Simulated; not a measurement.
# Blue phosphorene bilayer (AA) in a perpendicular field, part 3 of 3

Aim: how the blue phosphorene bilayer (AA) screens a field along its normal, and what the field does to its bands. A positive field points along +c.

Plane-wave DFT, LDA, built-in PAW.

So far, gap, the smaller of path and mesh (eV): step 3 (atoms held, field 0) 0.794; step 4 (field 0.1 V/Å) 0.792; step 5 (field -0.1 V/Å) 0.792; step 6 (field 0.5 V/Å) 0.756; step 7 (field -0.3 V/Å) 0.780.

## 8. Response, atoms held

This step: plane-wave DFT, LDA, built-in PAW; response to a field along the normal, atoms held.

The dipoles give the slope, and the difference of two potentials shows where the field is screened.

Numbers from this step:

| Item | Value |
| --- | --- |
| equivalent conductor thickness p/(ε₀AE) | 7.623 Å |
| distance between the outer atoms | 5.609 Å |

The dipole of the cell by applied field:

```
applied field (V/Å)  dipole of the cell (e·Å)
             -0.300                    -0.114
             -0.100                   -0.0379
              0.000                   -1.3e-6
              0.100                    0.0379
              0.500                     0.190
```

Local field over the applied field, running mean. From the potentials at -0.1 and 0.1 V/Å; running mean over 2.5 Å. Table of local field over applied field by z:

```
z (Å)  local field over applied field
 4.13                           0.999
 4.57                           0.997
 5.02                           0.992
 5.31                           0.986
 5.75                           0.966
 6.20                           0.924
 6.64                           0.846
 7.08                           0.724
 7.38                           0.625
 7.82                           0.470
 8.26                           0.315
 8.71                           0.178
 9.15                          0.0880
 9.59                          0.0514
 9.89                          0.0533
10.33                          0.0854
10.77                           0.139
11.21                           0.186
11.66                           0.204
11.95                           0.204
12.39                           0.186
12.84                           0.139
13.28                          0.0854
13.72                          0.0533
14.02                          0.0514
14.46                          0.0880
14.90                           0.178
15.35                           0.315
15.79                           0.470
16.23                           0.625
16.53                           0.724
16.97                           0.846
17.41                           0.924
17.85                           0.966
18.30                           0.986
18.59                           0.992
19.03                           0.997
19.48                           0.999
```

Electrons, planar mean, per unit field. Table of induced electron density by z:

z (Å), induced electron density (e/Å³ per V/Å) and a bar from the least value:
```
     4.13    0.00001 ###############
     4.57    0.00001 ###############
     5.02    0.00004 ###############
     5.31    0.00007 ###############
     5.75    0.00016 ################
     6.20    0.00039 #################
     6.64    0.00086 ###################
     7.08    0.00171 #######################
     7.38    0.00247 ##########################
     7.82    0.00336 ##############################
     8.26    0.00254 ##########################
     8.71    0.00075 ##################
     9.15    0.00090 ###################
     9.59    0.00010 ###############
     9.89   -0.00070 ############
    10.33   -0.00055 #############
    10.77   -0.00096 ###########
    11.21   -0.00161 ########
    11.66   -0.00054 #############
    11.95    0.00054 #################
    12.39    0.00161 ######################
    12.84    0.00096 ###################
    13.28    0.00055 #################
    13.72    0.00070 ##################
    14.02   -0.00010 ###############
    14.46   -0.00090 ###########
    14.90   -0.00075 ############
    15.35   -0.00254 ####
    15.79   -0.00336 
    16.23   -0.00247 ####
    16.53   -0.00171 #######
    16.97   -0.00086 ###########
    17.41   -0.00039 #############
    17.85   -0.00016 ##############
    18.30   -0.00007 ###############
    18.59   -0.00004 ###############
    19.03   -0.00001 ###############
    19.48   -0.00001 ###############
```

The smaller of the gaps on the path and on the k-mesh, counted as 0 under 0.03 eV. The gap by applied field:

```
applied field (V/Å)  gap (eV)
             -0.300     0.780
             -0.100     0.792
              0.000     0.794
              0.100     0.792
              0.500     0.756
```

By hand: between -0.1 and 0.1 V/Å the dipole changes by 0.07571 e·Å, a slope of 0.3785 e·Å²/V. A perfect conductor of thickness t has p = ε₀AEt, so t = 180.95 × 0.3785 / 8.985 = 7.62 Å (e/ε₀ = 180.95 V·Å, A in Å²).

The induced dipole is that of a conductor 7.62 Å thick.

## 9. A changed input

This step: plane-wave DFT, LDA, built-in PAW.

An input spoilt on purpose, to show how the run answers: it repeats the earlier run at 0.1 V/Å with efield.ramp_width from 0.06 to 0.9, and scf.max_iter set to 80.

input.yaml

```yaml
crystal:
  lattice:
    - [3.2210051392, 0.0, 0.0]
    - [-1.6105025696, 2.7894722763, 0.0]
    - [0.0, 0.0, 23.608858291]
  atoms:
    - { symbol: P, position: [0.6666666667, 0.3333333333, 0.3812128435] }
    - { symbol: P, position: [0.3333333333, 0.6666666667, 0.4337780011] }
    - { symbol: P, position: [0.6666666667, 0.3333333333, 0.5662219989] }
    - { symbol: P, position: [0.3333333333, 0.6666666667, 0.6187871565] }
kpoints:
  mp_grid: { grid: [18, 18, 1] }
  band_path:
    path: [[0, 0, 0], [0.5, 0, 0], [0.33333333, 0.33333333, 0], [0, 0, 0]]
    npoints: 16
hamiltonian:
  xc: lda
scf:
  occupations: { method: fermi_dirac, width: 0.05 }
  convergence: { dr2_threshold: 1.0e-10 }
  max_iter: 80
efield:
  axis: 3
  dipole_correction: true
  ramp_position: 0.97
  ramp_width: 0.9
  amplitude: 0.1
output:
  write_potential: true
  write_density: true
  volumetric_format: npy
```

On the command line:

```bash
$ dft run input.yaml --threads 2 --pin off --max-ram 3072MiB --backend cpu --events-out ev --progress --plain --runs-dir out
```

Numbers of over 12 decimals in the logs are rounded to 6 here.

The log of the run:

```text
Engine: dft, aarch64-unknown-linux-gnu
Pseudopotentials: kind: paw
Pseudopotential: P, paw, valence charge 5, recommended cutoff 420 eV (normal), P.paw
Functional definition: SPW92
  exchange = slater_x
  correlation = pw_c
Crystal: 4 atoms, lattice volume = 212.123 Å³
Basis set: ecut = 420 eV, 4231 PW (Γ)
Bands: 14, of which v1, the nominal top of the filled ones, is band 10 counted from 1 (9 counted from 0)
Symmetry: 6 space group operations
k-points: 37 of 324 (time reversal used)
Non-local potential: P, projectors of the file, l = 0: 2, l = 1: 2, l = 2: 2
PAW form: soft (Blöchl's): semilocal exchange-correlation on the pseudo side does not see the compensation charge
PAW frozen core: P, regenerated for the run's functional, and the local potential with it (the file was generated under x = pbe(κ = 0.804, μ = 0.219515), c = pbe(β = 0.066725))
PAW one-centre angular grid: P, 110 points (default); XC on 64 Gauss nodes
Initial density: superposition of atomic densities (neutral atoms: chi_scale 0, normalization atom, screened)
Initial wavefunctions: pseudopotential atomic-orbital guess
Functional: x = slater, c = lda
Error: efield: ion 0 (P) at fractional coordinate 0.3812 along the field axis lies inside the sawtooth ramp with 2 of the planes that the density is read on at each end, [0.9575, 0.8825] — the ramp must sit in vacuum (an ion there feels the fictitious reversed slope); set or move the ramp (efield.ramp_position / ramp_width) or move the geometry
```

It took 0.5 s on 2 threads of Arm Neoverse N1, shared host; peak memory 0.23 GiB.

The input was rejected at the start.

The program's message: “Error: efield: ion 0 (P) at fractional coordinate 0.3812 along the field axis lies inside the sawtooth ramp with 2 of the planes that the density is read on at each end, [0.9575, 0.8825] — the ramp mu …”

The fault put into the input: a ramp so wide that it reaches the atoms.

## 10. Varying the input

An input spoilt on purpose, to show how the run answers: it repeats the earlier run at 0.1 V/Å with scf.occupations from method: fermi_dirac, width: 0.05 to method: gaussian, width: 1.0, and scf.max_iter set to 80.

input.yaml, as its differences from that of step 9:

```diff
@@ -18,3 +18,3 @@
 scf:
-  occupations: { method: fermi_dirac, width: 0.05 }
+  occupations: { method: gaussian, width: 1.0 }
   convergence: { dr2_threshold: 1.0e-10 }
@@ -25,3 +25,3 @@
   ramp_position: 0.97
-  ramp_width: 0.9
+  ramp_width: 0.06
   amplitude: 0.1
```

The log of the run:

```text
band count auto-derived: 18 (N_el = 20.0; filled up to band 10; 14 by the electrons, moments and atoms)
[...]
Crystal: 4 atoms, lattice volume = 212.123 Å³
Basis set: ecut = 420 eV, 4231 PW (Γ)
Bands: 18, of which v1, the nominal top of the filled ones, is band 10 counted from 1 (9 counted from 0)
Symmetry: 6 space group operations
k-points: 37 of 324 (time reversal used)
[...]
SCF iter   1: F=—  HF=-2903.902810 eV  |F-HF|=—  |Δ(HF+E_count)|=         —  Δρ=2.26e-2  dr2=8.77e-1  ethr=3.10e-3  p=0.040 e·Å  D=3.42e-2 V/Å  ΔV_dip=-0.81 eV  dr2_dipole=2.64e-5  V_vac-E_F(+/−)=6.41/5.08 eV  ⟨swp⟩=9.0  Hψ=5390  notcnv=0
[...]
SCF iter   9: F=-2903.602077 eV  HF=-2903.602077 eV  |F-HF|=2.46e-11  |Δ(HF+E_count)|=  9.59e-10  Δρ=9.83e-8  dr2=1.96e-11  ethr=1.00e-12  p=0.040 e·Å  D=3.41e-2 V/Å  ΔV_dip=-0.80 eV  dr2_dipole=6.47e-13  V_vac-E_F(+/−)=5.77/4.44 eV  ⟨swp⟩=7.2  Hψ=3320  notcnv=0
SCF 1 converged in 9 iterations: F = -2903.602077 eV  dr2 = 1.96e-11
[...]
SCF converged after 9 iterations
Free energy (F): -2903.602077 eV
[...]
Internal energy: -2903.231927 eV  (E = F + TS)
E sigma→0 (E₀):  -2903.417002 eV
Entropy (-TS):   -0.370151 eV (-92.538 meV/atom)
Fermi energy:    -0.693141 eV
Dipole field:    D = 0.034071 V/Å  (p = 0.039940 e·Å, saw-weighted, corrected)
Work function:   not extracted (applied field tilts the vacuum); planar V_es + V_field profile in the machine report
[...]
--- Band table (eV; the first three rows and the last of 37) ---
  k-point 0: bands = [... 6 lower, -1.8653, -1.8101, -1.8101, -1.3749, 2.1744, 2.1744, 2.2057, 2.2057, ... 4 higher]
  k-point 1: bands = [... 6 lower, -2.2670, -1.9925, -1.9352, -1.3419, 2.0321, 2.0664, 2.3366, 2.3627, ... 4 higher]
  k-point 2: bands = [... 6 lower, -3.0275, -2.3107, -2.2494, -1.2836, 1.6301, 1.6903, 2.7191, 2.7664, ... 4 higher]
  k-point 36: bands = [... 6 lower, -4.0375, -4.0346, -3.3513, -3.3408, -0.3975, 0.5205, 2.9398, 2.9477, ... 4 higher]
```

Run time: 23 s. Hardware: 2 threads; peak memory 0.43 GiB.

```
                               quantity  this run  earlier run  difference
          dipole along the normal (e·Å)   0.03994      0.03785      0.0021
                gap along the path (eV)    0.8244       0.7936       0.031
smallest direct gap along the path (eV)     1.655        1.609       0.046
```

What moves beyond 0.01 in its unit (for the dipole 0.5 % and 5e-5 e·Å): dipole along the normal (+0.00209 e·Å), smallest direct gap along the path (+0.0465 eV) and gap along the path (+0.0308 eV).

The fault (a smearing of electronvolts) shows in the results, which are not taken further.

## 11. What came out

| Item | Value |
| --- | --- |
| gap without field | 0.794 eV |
| ionisation energy, upper face | 5.71 eV |
| electron affinity, upper face | 4.91 eV |
| equivalent conductor thickness, atoms held | 7.62 Å |

In words: The induced dipole equals that of a perfect conductor 7.62 Å thick, while the outer atoms lie 5.61 Å apart; an out-of-plane ε follows only once a thickness t is chosen, by 1 − 1/ε = 7.62 Å / t. The gap goes from 0.79 eV to 0.76 eV at 0.5 V/Å. Semilocal functionals give gaps that are too small, and excitons are not included.

[Logs are printed without paths, hosts, clocks, repeated set-up lines and the standing remarks that a program may print on its own settings, such as how far it seeks lower states.]

[Hosts, paths, dates, database ids (printed as entryN), source tags and the programs' standing remarks are cut or masked in the printed files.]

[Maps of the electrostatic potential energy from the program leave out the sawtooth potential of an applied field or a dipole correction, so their vacuum need not be flat; planar profiles and work functions include it.]
